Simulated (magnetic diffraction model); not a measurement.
## TmTl2Sn2 below its ordering temperature

Space group I4/mmm (no. 139), a = 4.7760 Å, c = 11.7220 Å.

| site | atom | x | y | z |
| --- | --- | --- | --- | --- |
| 4d | Tl | 1/2 | 0 | 1/4 |
| 2a | Tm | 0 | 0 | 0 |
| 4e | Sn | 0 | 0 | 0.3783 |

The compound is invented for this exercise: a known structure type with other elements, its cell scaled to their sizes and not relaxed.

Only Tm is taken to order (form factors of Tm3+); orders and moment sizes are assumed, and not adapted to the symmetry. Radiation: neutrons of λ = 1.594 Å, 5° to 60°; isotropic B of 0.35 Å² (Tl), 0.42 Å² (Tm) and 0.38 Å² (Sn). The intensities are simulated: I ∝ L Σ (|F_N|² + |F_M⊥|²) for unpolarised neutrons, with F_M = 2.695 fm/μB × Σ f(s) S exp(2πi Q·r) exp(−B s²) at Q = H ± k (one set where k and −k are equivalent), only the part normal to Q counting and L = 1/(sin²θ cos θ). For collinear order S is the moment m, which repeats by lattice and centring translations R with the sign exp(−2πi k·R). Form factors are spin-only for 3d ions and dipole or tabulated for f ions, scattering lengths are Sears's of 1992, and absorption is left out. A label names one of the reflections at its angle. The strongest nuclear line in the range is 100, and lines under 0.2 are left out.

Above the ordering temperature:

```
2θ (°)    index      I
 15.63  (0 0 2)   15.6
 20.76  (1 0 1)    1.3
 27.30  (1 1 0)    0.4
 30.56  (1 0 3)   39.5
 31.56  (0 0 4)    5.9
 31.61  (1 1 2)  100.0
 38.99  (2 0 0)   73.1
 42.21  (1 1 4)   48.3
 42.25  (2 0 2)    9.2
 44.51  (1 0 5)   23.3
 44.58  (2 1 1)    0.6
 48.15  (0 0 6)    2.6
 50.33  (2 1 3)   31.2
 51.00  (2 0 4)    9.8
 56.24  (1 1 6)   29.4
 56.33  (2 2 0)   37.8
 58.84  (2 2 2)    5.2
```

Below it (cell unchanged):

```
2θ (°)      I
 13.55   21.2
 15.63   15.6
 15.65   39.2
 20.74   27.2
 20.76    1.3
 27.26   16.7
 27.30    0.4
 30.56   39.5
 30.60    7.4
 31.56    5.9
 31.61  100.0
 31.62   14.5
 34.49   10.3
 34.53   13.5
 38.96   11.5
 38.99   73.1
 41.46    1.8
 42.18    6.5
 42.21   48.3
 42.25    9.2
 42.26    3.5
 44.51   23.3
 44.53    9.1
 44.57    3.4
 44.58    0.6
 48.15    2.6
 48.23    3.1
 50.26    4.2
 50.33   31.2
 50.36    2.2
 50.98    6.9
 51.00    9.8
 51.04    4.4
 53.03    2.6
 53.06    4.2
 56.24   29.4
```
(The table stops after 36 lines; 8 more lie at higher angle.)

**Question.** Check that the new lines index with k = (1/2 1/2 0), then choose among these models:
A. collinear moments along [100], 5.4 μB on Tm
B. collinear moments along [110], 5.4 μB on Tm
C. collinear moments along [010], 5.4 μB on Tm

The new lines index as (1/2 1/2 0) at 13.55°, (1/2 -1/2 1) at 15.65°, (1/2 1/2 2) at 20.74° and (1/2 -1/2 3) at 27.26°, that is as H ± k with k = (1/2 1/2 0), one of 2 inequivalent arms of its star (k and −k counted as one), which a powder can't tell apart. Half indices mean that the moments reverse under translations with k·R a half-integer, and the magnetic cell has twice the primitive volume.

Magnetic intensity, observed (below minus above) and for each model:

| 2θ (°) | index | observed | A | B | C |
| --- | --- | --- | --- | --- | --- |
| 13.55 | (1/2 1/2 0) | 21.2 | 21.2 | <0.2 | 21.2 |
| 15.65 | (1/2 -1/2 1) | 39.2 | 39.2 | 62.8 | 39.2 |
| 20.74 | (1/2 1/2 2) | 27.2 | 27.2 | 19.8 | 27.2 |
| 30.60 | (3/2 -1/2 0) | 7.4 | 7.4 | 11.8 | 7.4 |
| 31.62 | (3/2 1/2 1) | 14.5 | 14.5 | 6.8 | 14.5 |
| 34.53 | (3/2 -1/2 2) | 13.5 | 13.5 | 18.8 | 13.5 |
| 38.96 | (3/2 1/2 3) | 11.5 | 11.5 | 8.3 | 11.5 |
| 42.26 | (3/2 -3/2 1) | 3.5 | 3.5 | 6.9 | 3.5 |

Models A and C match alike on every line, so these data can't choose among them (such ties are often domains of one structure): a powder sees only the angle between collinear moments and the unique axis of a uniaxial spin configuration, and no direction at all where the configuration is cubic.

The structure used: k = (1/2 1/2 0), collinear moments along [010], 5.4 μB on Tm.

[Logs are printed without paths, hosts, clocks, repeated set-up lines and the standing remarks that a program may print on its own settings, such as how far it seeks lower states.]
